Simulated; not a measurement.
# What SrZrO3 (model cell, started as cubic perovskite with Zr in the octahedra) distorts into, part 2 of 3

Wanted: the energy along a soft mode of SrZrO3 (model cell, started as cubic perovskite with Zr in the octahedra) and the structure at the end.

DFT PBEsol, scalar-relativistic, plane waves, PAW; PAW set soft_1.

So far, highest frequency on the path or at a solved wavevector (cm⁻¹): step 2 (the dispersion) 851. Also lowest frequency on the path (cm⁻¹): step 2 -183.

The structure was built from a prototype and need not be the compound's stable phase.

## (4) The mode frozen in, largest atomic shift 0.45 Å

The atoms are moved along the unstable eigenvector, the largest shift by 0.45 Å, with the cell fixed.

input.yaml

```yaml
crystal:
  lattice:
    - [4.1298466918, 4.1298466918, 0.0]
    - [4.1298466918, 0.0, 4.1298466918]
    - [4.1298466918, 0.0, -4.1298466918]
  atoms:
    - { symbol: Sr, position: [0.0, 0.5, 0.5] }
    - { symbol: Sr, position: [0.0, 0.0, 1.0] }
    - { symbol: Zr, position: [0.5, 0.25, 0.75] }
    - { symbol: Zr, position: [0.5, 0.75, 0.25] }
    - { symbol: O, position: [0.4229516069, 0.5770483931, 0.5770483931] }
    - { symbol: O, position: [0.5770483931, -0.0770483931, -0.0770483931] }
    - { symbol: O, position: [0.0, 0.4614758034, 0.0385241966] }
    - { symbol: O, position: [0.0, 0.0385241966, 0.4614758034] }
    - { symbol: O, position: [0.5, 0.4614758034, 0.0385241966] }
    - { symbol: O, position: [0.5, 0.0385241966, 0.4614758034] }
kpoints:
  mp_grid: { grid: [6, 6, 6] }
hamiltonian:
  xc: pbesol
  pseudopotentials: { kind: paw, paw: { folder: soft_1 }, xc_functional: pbe }
scf:
  occupations: { method: gaussian, width: 0.02 }
output:
  forces: true
  stress: true
  eigenvalues: true
```

Launch:

```console
> dft run input.yaml --threads 4 --pin off --max-ram 16384MiB --backend cpu --events-out ev --progress --plain --runs-dir out
```

Numbers of over 12 decimals in the logs are rounded to 6 here.

The log of the run:

```text
[...]
Crystal: 10 atoms, lattice volume = 140.874 Å³
Basis set: ecut = 420 eV, 2733 PW (Γ), exchange–correlation on 80×80×80 points (8 copies of the dense FFT grid, shifted against one another)
Bands: 50, of which v1, the nominal top of the filled ones, is band 40 counted from 1 (39 counted from 0)
Symmetry: 8 space group operations
[...]
k-points: 46 of 216
[...]
k-point 0: bands = [... 36 lower, 8.4736, 8.5012, 8.5903, 8.6491, 12.2559, 12.3937, 12.4466, 13.6212, ... 5 higher]
  k-point 1: bands = [... 36 lower, 8.3230, 8.5125, 8.5290, 8.6007, 12.5231, 12.6575, 12.7030, 13.9915, ... 5 higher]
  k-point 2: bands = [... 36 lower, 8.1592, 8.4125, 8.4744, 8.4872, 13.1796, 13.2636, 13.3079, 14.5510, ... 5 higher]
  k-point 45: bands = [... 36 lower, 8.0563, 8.1401, 8.2967, 8.5667, 13.1137, 13.8192, 14.2256, 14.4078, ... 5 higher]
[key lines of the parts left out:]
SCF converged after 9 iterations
Free energy (F): -18625.143090 eV
Fermi energy:    10.502049 eV
P = ⅓ Tr σ = -3.3938 GPa (-33.938 kbar)
```

Wall time 6.3 s (4 threads of Arm Neoverse V1, shared host); peak memory 0.61 GiB.

Numbers from this step:

```yaml
pressure: -3.394 GPa
gap_on_the_k_mesh: 3.508 eV
energy_from_the_undistorted_cell: -42.39 meV/atom
```

The energy, extrapolated to zero smearing, is -42.39 meV/atom against the undistorted cell.

The run ends at a pressure of -3.39 GPa, with forces up to 0.33 eV/Å.

## (5) Energy along the mode, all amplitudes (two of the runs are shown above)

An imaginary frequency means negative curvature, so the energy should fall and then rise again as anharmonic terms take over.

This step gave:

| Quantity | Value |
| --- | --- |
| depth at the lowest point sampled | 42.39 meV/atom |
| largest atomic shift at that point | 0.45 Å |

The energy from the parent by largest atomic shift:

| largest atomic shift (Å) | energy from the parent (meV/atom) |
| --- | --- |
| 0.000 | 0 |
| 0.040 | -0.626 |
| 0.080 | -2.48 |
| 0.140 | -7.33 |
| 0.220 | -16.8 |
| 0.320 | -30.4 |
| 0.450 | -42.4 |
| 0.600 | -28.8 |

Displacement at unit largest shift by atom:

| atom | x (Å) | y (Å) | z (Å) | size |
| --- | --- | --- | --- | --- |
| Sr1 | 0.000 | 0.000 | 0.000 | 0.000 |
| Sr2 | 0.000 | 0.000 | 0.000 | 0.000 |
| Zr3 | 0.000 | 0.000 | 0.000 | 0.000 |
| Zr4 | 0.000 | 0.000 | 0.000 | 0.000 |
| O5 | 0.707 | -0.707 | 0.000 | 1.000 |
| O6 | -0.707 | 0.707 | 0.000 | 1.000 |
| O7 | 0.000 | 0.000 | -0.707 | 0.707 |
| O8 | 0.000 | 0.000 | 0.707 | 0.707 |
| O9 | 0.000 | 0.000 | -0.707 | 0.707 |
| O10 | 0.000 | 0.000 | 0.707 | 0.707 |

The lowest of the steps tried is at 0.45 Å, 42.4 meV/atom below the parent; the bottom of the well need not coincide with a step.

## (6) Relaxing from the distorted cell

Starting from the lowest point found, all atoms and the cell are let go, so that strain and other modes of the same symmetry can join in.

input.yaml, as its differences from that of step 4:

```diff
@@ -22,3 +22,3 @@
 scf:
-  occupations: { method: gaussian, width: 0.02 }
+  occupations: { method: fixed }
 output:
@@ -27 +27,10 @@
   eigenvalues: true
+  write_density: true
+  write_potential: true
+  elf: true
+  volumetric_format: npy
+relax:
+  adjacent_minimum: "off"
+  f_tol: 0.002
+  max_steps: 120
+  cell: { stress_tol: 0.03 }
```

The log of the run:

```text
[...]
Crystal: 10 atoms, lattice volume = 140.874 Å³
Basis set: ecut = 420 eV, 2733 PW (Γ), exchange–correlation on 80×80×80 points (8 copies of the dense FFT grid, shifted against one another)
Bands: 50, of which v1, the nominal top of the filled ones, is band 40 counted from 1 (39 counted from 0)
Symmetry: 8 space group operations
[...]
k-points: 46 of 216
[...]
SCF iter   1: F=—  HF=-18625.698284 eV  |F-HF|=—  |Δ(HF+E_count)|=         —  Δρ=5.78e-2  dr2=3.36e0  ethr=3.10e-3  ⟨swp⟩=5.8  Hψ=9650  notcnv=0  defer=311
[...]
SCF iter   9: F=-18625.143090 eV  HF=-18625.143090 eV  |F-HF|=1.34e-9  |Δ(HF+E_count)|=   8.00e-8  Δρ=2.54e-6  dr2=8.70e-9  ethr=1.25e-10  ⟨swp⟩=24.3  Hψ=24248  notcnv=0
SCF 1 converged in 9 iterations: F = -18625.143090 eV  dr2 = 8.70e-9
[...]
relax step   1: F+E_penalty+E_count = -18625.14309012 eV  Δ(F+E_penalty+E_count) = +0.000e0 eV  max|allowed force component| = 2.346e-1 eV/Å  Δτ_max = 0.0000 Å  P = -3.394 GPa  Ω = 140.874 Å³  (9 SCF iters, dr2 threshold 1.00e-7 eV, accepted)
Crystal: 10 atoms, lattice volume = 135.421 Å³
Basis set: ecut = 420 eV, 2677 PW (Γ), exchange–correlation on 80×80×80 points (8 copies of the dense FFT grid, shifted against one another)
[...]
iter 1 solved again at ethr=2.69e-4 eV; its pass at ethr=3.10e-3 eV (dr2=2.15e-1 eV) is discarded
[...]
SCF iter   7: F=-18625.203934 eV  HF=-18625.203934 eV  |F-HF|=1.36e-7  |Δ(HF+E_count)|=   3.47e-6  Δρ=1.97e-5  dr2=4.52e-7  ethr=1.25e-9  ⟨swp⟩=23.2  Hψ=25307  notcnv=0
SCF 2 converged in 7 iterations: F = -18625.203934 eV  dr2 = 4.52e-7
[...]
relax step   2: F+E_penalty+E_count = -18625.20393405 eV  Δ(F+E_penalty+E_count) = -6.084e-2 eV  max|allowed force component| = 2.929e-1 eV/Å  Δτ_max = 0.1169 Å  P = +2.478 GPa  Ω = 135.421 Å³  energy of the carried Pulay correction = +1.092e-2 eV  (7 SCF iters, dr2 threshold 1.00e-6 eV, accepted)
Crystal: 10 atoms, lattice volume = 136.385 Å³
Basis set: ecut = 420 eV, 2697 PW (Γ), exchange–correlation on 80×80×80 points (8 copies of the dense FFT grid, shifted against one another)
[...]
SCF iter   7: F=-18625.237655 eV  HF=-18625.237655 eV  |F-HF|=4.15e-8  |Δ(HF+E_count)|=   4.30e-7  Δρ=1.18e-5  dr2=1.47e-7  ethr=1.25e-9  ⟨swp⟩=22.6  Hψ=23956  notcnv=0
SCF 3 converged in 7 iterations: F = -18625.237655 eV  dr2 = 1.47e-7
[...]
relax step   3: F+E_penalty+E_count = -18625.23765513 eV  Δ(F+E_penalty+E_count) = -3.372e-2 eV  max|allowed force component| = 1.296e-1 eV/Å  Δτ_max = 0.0670 Å  P = +1.026 GPa  Ω = 136.385 Å³  energy of the carried Pulay correction = +8.957e-3 eV  (7 SCF iters, dr2 threshold 1.00e-6 eV, accepted)
[...]
relax step   4: F+E_penalty+E_count = -18625.24601599 eV  Δ(F+E_penalty+E_count) = -8.361e-3 eV  max|allowed force component| = 3.467e-2 eV/Å  Δτ_max = 0.0176 Å  P = +0.158 GPa  Ω = 137.134 Å³  energy of the carried Pulay correction = +7.442e-3 eV  (6 SCF iters, dr2 threshold 1.00e-6 eV, accepted)
[...]
relax step   5: F+E_penalty+E_count = -18625.24704159 eV  Δ(F+E_penalty+E_count) = -1.026e-3 eV  max|allowed force component| = 1.015e-2 eV/Å  Δτ_max = 0.0129 Å  P = +0.058 GPa  Ω = 137.061 Å³  energy of the carried Pulay correction = +7.590e-3 eV  (5 SCF iters, dr2 threshold 2.12e-7 eV, accepted)
[...]
relax step   6: F+E_penalty+E_count = -18625.24721004 eV  Δ(F+E_penalty+E_count) = -1.685e-4 eV  max|allowed force component| = 3.346e-3 eV/Å  Δτ_max = 0.0035 Å  P = -0.053 GPa  Ω = 137.170 Å³  energy of the carried Pulay correction = +7.370e-3 eV  (5 SCF iters, dr2 threshold 4.09e-7 eV, accepted)
[...]
relax step   7: F+E_penalty+E_count = -18625.24730992 eV  Δ(F+E_penalty+E_count) = -9.988e-5 eV  max|allowed force component| = 9.236e-5 eV/Å  Δτ_max = 0.0008 Å  P = -0.000 GPa  Ω = 137.128 Å³  energy of the carried Pulay correction = +7.455e-3 eV  (5 SCF iters, dr2 threshold 1.74e-8 eV, accepted)
[...]
relax step   8: F+E_penalty+E_count = -18625.24097659 eV  Δ(F+E_penalty+E_count) = +6.333e-3 eV  max|allowed force component| = 1.859e-4 eV/Å  Δτ_max = 0.0000 Å  P = -0.090 GPa  Ω = 137.128 Å³  stress off target by 1.10e-1 GPa  SCF on the basis re-selected at this cell (its energy is not comparable with the rows above)  (7 SCF iters)
[...]
relax step   9: F+E_penalty+E_count = -18625.24116278 eV  Δ(F+E_penalty+E_count) = -1.862e-4 eV  max|allowed force component| = 1.084e-4 eV/Å  Δτ_max = 0.0005 Å  P = +0.002 GPa  Ω = 137.048 Å³  energy of the carried Pulay correction = +1.623e-4 eV  (4 SCF iters, dr2 threshold 3.03e-8 eV, accepted)
[...]
SCF iter   1: F=—  HF=-18625.240959 eV  |F-HF|=—  |Δ(HF+E_count)|=         —  Δρ=5.75e-6  dr2=1.42e-8  ethr=4.10e-7  ⟨swp⟩=4.0  Hψ=16394  notcnv=0  defer=368
eigensolver tolerance schedule: the retry pair's looser diagonalisation over-reported the residual by 23148.53 of it (diagonalisation noise at an unbounded share of the residual, at the tolerance the schedule requests for it); recorded, not acted on — ethr = c·dr2/N_el stays at c = 1.0e-1
[...]
SCF iter   2: F=—  HF=-18625.240964 eV  |F-HF|=—  |Δ(HF+E_count)|=   5.34e-6  Δρ=3.15e-6  dr2=5.85e-9  ethr=1.77e-11  ⟨swp⟩=4.0  Hψ=6421  notcnv=0  defer=364
[...]
SCF iter   5: F=-18625.240964 eV  HF=-18625.240964 eV  |F-HF|=7.28e-12  |Δ(HF+E_count)|=  5.46e-11  Δρ=1.21e-7  dr2=1.12e-11  ethr=1.00e-12  ⟨swp⟩=20.0  Hψ=20028  notcnv=0
SCF 10 converged in 5 iterations: F = -18625.240964 eV  dr2 = 1.12e-11
relax step  10: F+E_penalty+E_count = -18625.24096402 eV  Δ(F+E_penalty+E_count) = +1.988e-4 eV  max|allowed force component| = 1.026e-4 eV/Å  Δτ_max = 0.0000 Å  P = +0.001 GPa  Ω = 137.048 Å³  stress off target by 4.15e-3 GPa  SCF on the basis re-selected at this cell (its energy is not comparable with the rows above)  (5 SCF iters)
[...]
SCF converged after 5 iterations
Free energy (F): -18625.240964 eV
[...]
Internal energy: -18625.240964 eV  (E = F + TS)
E sigma→0 (E₀):  -18625.240964 eV
Fermi energy:    8.981884 eV
[...]
--- Forces (eV/Å), atoms counted from 1 ---
  atom   1  Sr     0.00001962    -0.00001962     0.00000000
  atom   2  Sr    -0.00001962     0.00001962     0.00000000
  atom   3  Zr     0.00000000     0.00000000     0.00000000
  atom   4  Zr     0.00000000     0.00000000     0.00000000
  atom   5  O      0.00002070    -0.00002070     0.00000000
  atom   6  O     -0.00002070     0.00002070     0.00000000
  atom   7  O      0.00000000     0.00000000    -0.00010257
  atom   8  O     -0.00000000     0.00000000     0.00010257
  atom   9  O      0.00000000     0.00000000    -0.00010257
  atom  10  O      0.00000000     0.00000000     0.00010257
  max |Σ_I F_I| component: 6.51e-19 eV/Å
--- Stress (GPa, compression-positive) ---
        0.001613      -0.002536       0.000000
       -0.002536       0.001613       0.000000
        0.000000       0.000000      -0.000138
  P = ⅓ Tr σ = 0.0010 GPa (0.010 kbar)
--- Band table (eV; the first three rows and the last of 46) ---
  k-point 0: bands = [... 36 lower, 8.7447, 8.7800, 8.8569, 8.9089, 12.5785, 12.8283, 12.9341, 14.1320, ... 6 higher]
  k-point 1: bands = [... 36 lower, 8.6487, 8.7695, 8.8108, 8.8182, 12.8390, 13.0929, 13.1725, 14.4751, ... 6 higher]
  k-point 2: bands = [... 36 lower, 8.4823, 8.6320, 8.7748, 8.8382, 13.4888, 13.6986, 13.7484, 14.9154, ... 6 higher]
  k-point 45: bands = [... 36 lower, 8.3898, 8.4393, 8.6194, 8.8645, 13.5240, 14.1573, 14.4930, 14.7392, ... 6 higher]
--- Relaxed structure (8 steps of the walk, 8 accepted, 2 SCFs on fresh bases) ---
  F+E_penalty+E_count = -18625.24096402 eV   max|allowed force component| = 1.026e-4 eV/Å   (the final SCF, on the basis selected at the relaxed cell)
  cell:  # Å, volume = 137.0480 Å³
    - [4.098057, 4.098057, 0.0]
    - [4.104437, -0.00638041, 4.067584]
    - [4.104437, -0.00638041, -4.067584]
  atoms:
    - { symbol: Sr, position: [0.011872, 0.488128, 0.488128] }
    - { symbol: Sr, position: [-0.011872, 0.011872, 1.011872] }
    - { symbol: Zr, position: [0.500000, 0.25, 0.75] }
    - { symbol: Zr, position: [0.500000, 0.750000, 0.250000] }
    - { symbol: O, position: [0.414673, 0.585327, 0.585327] }
    - { symbol: O, position: [0.585327, -0.085327, -0.085327] }
    - { symbol: O, position: [3.2526065174565133e-19, 0.452796, 0.047204] }
    - { symbol: O, position: [3.2526065174565133e-19, 0.047204, 0.452796] }
    - { symbol: O, position: [0.500000, 0.452796, 0.047204] }
    - { symbol: O, position: [0.500000, 0.047204, 0.452796] }
```

It took 64 s on 4 threads; peak memory 0.65 GiB.

Step by step:

| step | energy less that of the first step (eV) | largest force component (eV/Å) | pressure (GPa) | volume (Å³) |
| --- | --- | --- | --- | --- |
| 1 | 0.0000 | 0.2346 | -3.39 | 140.87 |
| 2 | -0.0608 | 0.2929 | 2.48 | 135.42 |
| 3 | -0.0946 | 0.1296 | 1.03 | 136.39 |
| 4 | -0.1029 | 0.0347 | 0.16 | 137.13 |
| 5 | -0.1040 | 0.0101 | 0.06 | 137.06 |
| 6 | -0.1041 | 0.0033 | -0.05 | 137.17 |
| 7 | -0.1042 | 0.0001 | 0.00 | 137.13 |
| 8* | -0.0979 | 0.0002 | -0.09 | 137.13 |
| 9 | -0.0981 | 0.0001 | 0.00 | 137.05 |
| 10* | -0.0979 | 0.0001 | 0.00 | 137.05 |

Relaxation steps marked * repeat the geometry before them on a plane-wave basis chosen anew for their cell, so energy and pressure can jump there.

The run keeps the 8 symmetry operations that it works with, so distortions that break them were not tested.

| conventional cell, symmetrised | before | after | change |
| --- | --- | --- | --- |
| a (Å) | 5.840 | 5.796 | -0.8 % |
| b (Å) | 8.260 | 8.135 | -1.5 % |
| c (Å) | 5.840 | 5.814 | -0.5 % |
| volume (Å³/atom) | 14.09 | 13.70 | -2.7 % |

The atoms that moved most (Å, as changes of fractional coordinates times the final cell):

| atom | dx | dy | dz | length |
| --- | --- | --- | --- | --- |
| O10 | 0.000 | 0.000 | 0.071 | 0.071 |
| O8 | 0.000 | 0.000 | 0.071 | 0.071 |
| O7 | 0.000 | 0.000 | -0.071 | 0.071 |
| O9 | 0.000 | 0.000 | -0.071 | 0.071 |
| Sr2 | 0.049 | -0.049 | 0.000 | 0.069 |
| Sr1 | -0.049 | 0.049 | 0.000 | 0.069 |
| O6 | -0.034 | 0.034 | 0.000 | 0.048 |
| O5 | 0.034 | -0.034 | 0.000 | 0.048 |

Numbers from this step:

```
pressure          : 0.001030 GPa
gap on the k-mesh : 3.597 eV
volume per atom   : 13.70 Å³
```

Electrostatic potential energy in the bc plane of the conventional cell at fractional x = 0.000, with atoms of Sr and Zr and O within 0.2 Å of it. With pseudopotentials it is smooth inside the atoms' cores, unlike the true potential.

Values in eV, 9 rows by 16 columns, each cell a mean:
```
 13   9  -9 -79 -89 -31   6  12  13   9  -5 -61 -74 -20   7  12
 13  12   7  -2  -5   5  11  13  13  12   9   5   3   8  11  13
  4   9  11  12  12  12  10   5   4   8  12   4   0  11  10   5
-37 -15   8  13  13  11  -5 -33 -37 -15   4 -26 -32  -4  -5 -33
-51 -31   3 -14 -19   1 -17 -48 -51 -31   4  -4  -8   5 -17 -48
-26  -7   6 -22 -29  -1   0 -22 -26  -7   9  13  14  11   0 -22
  9  10  12   9   7  12  11   9   9  11  11  10  10  11  11   9
 13  12   7  -3  -6   4  10  13  13  12   5 -15 -22   0  10  13
 13   9 -10 -81 -91 -32   6  12  13   9 -14 -92 -98 -41   5  12
```
Columns run along b (8.1 Å; values clipped at the 3rd and 97th percentile), rows up along c (5.8 Å), edges of the conventional cell, whose origin can differ from the input's. Atoms in or near the plane, at fractional coordinates: Sr at (0.25, 0.99), Sr at (0.75, 0.01), Zr at (0.00, 0.50), Zr at (0.50, 0.50), O at (0.75, 0.59), O at (0.25, 0.41).

Valence density in the bc plane of the conventional cell at fractional x = 0.000, with atoms of Sr and Zr and O within 0.2 Å of it. It is the smooth field of the valence electrons, not physical close to the nuclei.

Values in e/Å³, 9 rows by 16 columns, each cell a mean:
```
0.0 0.1 0.9 2.3 2.3 1.5 0.2 0.0 0.0 0.1 0.7 2.1 2.2 1.2 0.2 0.0
0.1 0.1 0.2 0.6 0.7 0.3 0.1 0.1 0.1 0.1 0.1 0.4 0.5 0.2 0.1 0.1
0.3 0.2 0.1 0.1 0.1 0.1 0.1 0.2 0.3 0.1 0.3 1.0 1.3 0.4 0.1 0.2
2.8 1.1 0.2 0.3 0.3 0.2 0.6 2.4 2.8 1.2 0.9 4.6 6.3 1.5 0.7 2.4
4.1 2.3 0.7 2.8 3.7 1.1 1.3 3.9 4.1 2.2 0.6 1.7 2.2 0.7 1.3 3.9
1.9 0.7 0.7 4.0 5.4 1.3 0.5 1.5 1.9 0.7 0.1 0.2 0.2 0.1 0.4 1.6
0.1 0.1 0.2 0.6 0.7 0.3 0.1 0.1 0.2 0.1 0.1 0.1 0.1 0.1 0.1 0.2
0.1 0.1 0.2 0.7 0.8 0.3 0.1 0.1 0.1 0.1 0.3 1.1 1.3 0.5 0.1 0.1
0.0 0.1 0.9 2.3 2.3 1.5 0.2 0.0 0.0 0.1 1.1 2.4 2.2 1.7 0.3 0.0
```
Columns run along b (8.1 Å), rows up along c (5.8 Å), edges of the conventional cell, whose origin can differ from the input's. Atoms in or near the plane, at fractional coordinates: Sr at (0.25, 0.99), Sr at (0.75, 0.01), Zr at (0.00, 0.50), Zr at (0.50, 0.50), O at (0.75, 0.59), O at (0.25, 0.41).

ELF in the bc plane of the conventional cell at fractional x = 0.000, with atoms of Sr and Zr and O within 0.2 Å of it. It is the smooth field of the valence electrons, not physical close to the nuclei.

Ten even steps from '_' (0.02) to '@' (0.85), each cell a mean:
```
____::%%%%====%%%%::________**@@%%++%%@@**____
____..++@@@@@@@@++__________--##@@@@@@##::____
______..++%%%%++..____________::--==--::______
__________::::________________..::--::..______
..____________________..____::**%%@@%%**::____
**==..__..::::..__..==**++::--%%@@##@@%%::::++
%%%%==..==####==..==%%%%%%**--##%%++%%##--##%%
--%%**--##@@@@##--**%%--**%%==**@@%%@@**==%%++
++%%++==%%####%%==++%%++##%%--==%%@@%%==--%%##
%%##--++@@****@@++--##%%%%++....==++==....++%%
--::..++@@@@@@@@++..::--::..______________..::
______--++####++--____________________________
________........______________..==++==..______
______::++####++::__________..**@@@@@@++..____
____..##@@%%%%@@##..________==@@%%##%%@@==____
____--@@%%----%%@@--______..**@@++..++@@**____
```
Columns run along b (8.1 Å), rows up along c (5.8 Å), edges of the conventional cell, whose origin can differ from the input's. Atoms in or near the plane, at fractional coordinates: Sr at (0.25, 0.99), Sr at (0.75, 0.01), Zr at (0.00, 0.50), Zr at (0.50, 0.50), O at (0.75, 0.59), O at (0.25, 0.41).

The distorted start has space group Imma; the relaxation ends in Imma.

## (7) The new phase in its own primitive cell

The relaxed structure is symmetrised, reduced to its primitive cell and relaxed tightly, as its phonons need.

input.yaml

```yaml
crystal:
  lattice:
    - [-2.8977636688, 4.0675840154, 2.9067869264]
    - [2.8977636688, -4.0675840154, 2.9067869264]
    - [2.8977636688, 4.0675840154, -2.9067869264]
  atoms:
    - { symbol: Sr, position: [0.2381280866, 0.9881280866, 0.25] }
    - { symbol: Sr, position: [0.7618719134, 0.0118719134, 0.75] }
    - { symbol: Zr, position: [0.5, 0.5, 0.0] }
    - { symbol: Zr, position: [0.0, 0.5, 0.5] }
    - { symbol: O, position: [0.3353274631, 0.5853274631, 0.75] }
    - { symbol: O, position: [0.6646725369, 0.4146725369, 0.25] }
    - { symbol: O, position: [0.7972039181, 0.0, 0.2972039181] }
    - { symbol: O, position: [0.2027960819, 0.0, 0.7027960819] }
    - { symbol: O, position: [0.7972039181, 0.5, 0.7972039181] }
    - { symbol: O, position: [0.2027960819, 0.5, 0.2027960819] }
kpoints:
  mp_grid: { grid: [6, 6, 6] }
hamiltonian:
  xc: pbesol
  pseudopotentials: { kind: paw, paw: { folder: soft_1 }, xc_functional: pbe }
scf:
  occupations: { method: fixed }
output:
  forces: true
  stress: true
  eigenvalues: true
relax:
  adjacent_minimum: "off"
  f_tol: 0.001
  max_steps: 60
  cell: { stress_tol: 0.01 }
```

The log of the run:

```text
[...]
Crystal: 10 atoms, lattice volume = 137.048 Å³
Basis set: ecut = 420 eV, 2709 PW (Γ), exchange–correlation on 80×80×80 points (8 copies of the dense FFT grid, shifted against one another)
Bands: 50, of which v1, the nominal top of the filled ones, is band 40 counted from 1 (39 counted from 0)
Symmetry: 8 space group operations
[...]
k-points: 46 of 216
[...]
- { symbol: Zr, position: [0.500000, 0.500000, 0.0] }
    - { symbol: Zr, position: [0.0, 0.5, 0.5] }
    - { symbol: O, position: [0.335327, 0.5853274631, 0.75] }
    - { symbol: O, position: [0.664673, 0.414673, 0.250000] }
    - { symbol: O, position: [0.797204, 5.551115123125783e-17, 0.297204] }
    - { symbol: O, position: [0.202796, -2.7755575615628914e-17, 0.702796] }
    - { symbol: O, position: [0.797204, 0.5, 0.797204] }
    - { symbol: O, position: [0.202796, 0.5, 0.2027960819] }
[key lines of the parts left out:]
SCF converged after 7 iterations
Free energy (F): -18625.240964 eV
Fermi energy:    8.981886 eV
P = ⅓ Tr σ = 0.0010 GPa (0.010 kbar)
```

Wall time 14 s (4 threads); peak memory 0.62 GiB.

Little changed from the start: no atom moved by 0.005 Å and no cell edge by 0.1 %.

Numbers from this step:

* pressure: 0.001032 GPa
* direct gap on mesh: 3.670 eV

The largest force component left is 0.10 meV/Å and the pressure is 0.001 GPa, within the tolerances set. The cell now holds 13.70 Å³/atom.

[end of part 2 of 3]

[Logs are printed without paths, hosts, clocks, repeated set-up lines and the standing remarks that a program may print on its own settings, such as how far it seeks lower states.]

[Hosts, paths, dates, database ids (printed as entryN), source tags and the programs' standing remarks are cut or masked in the printed files.]
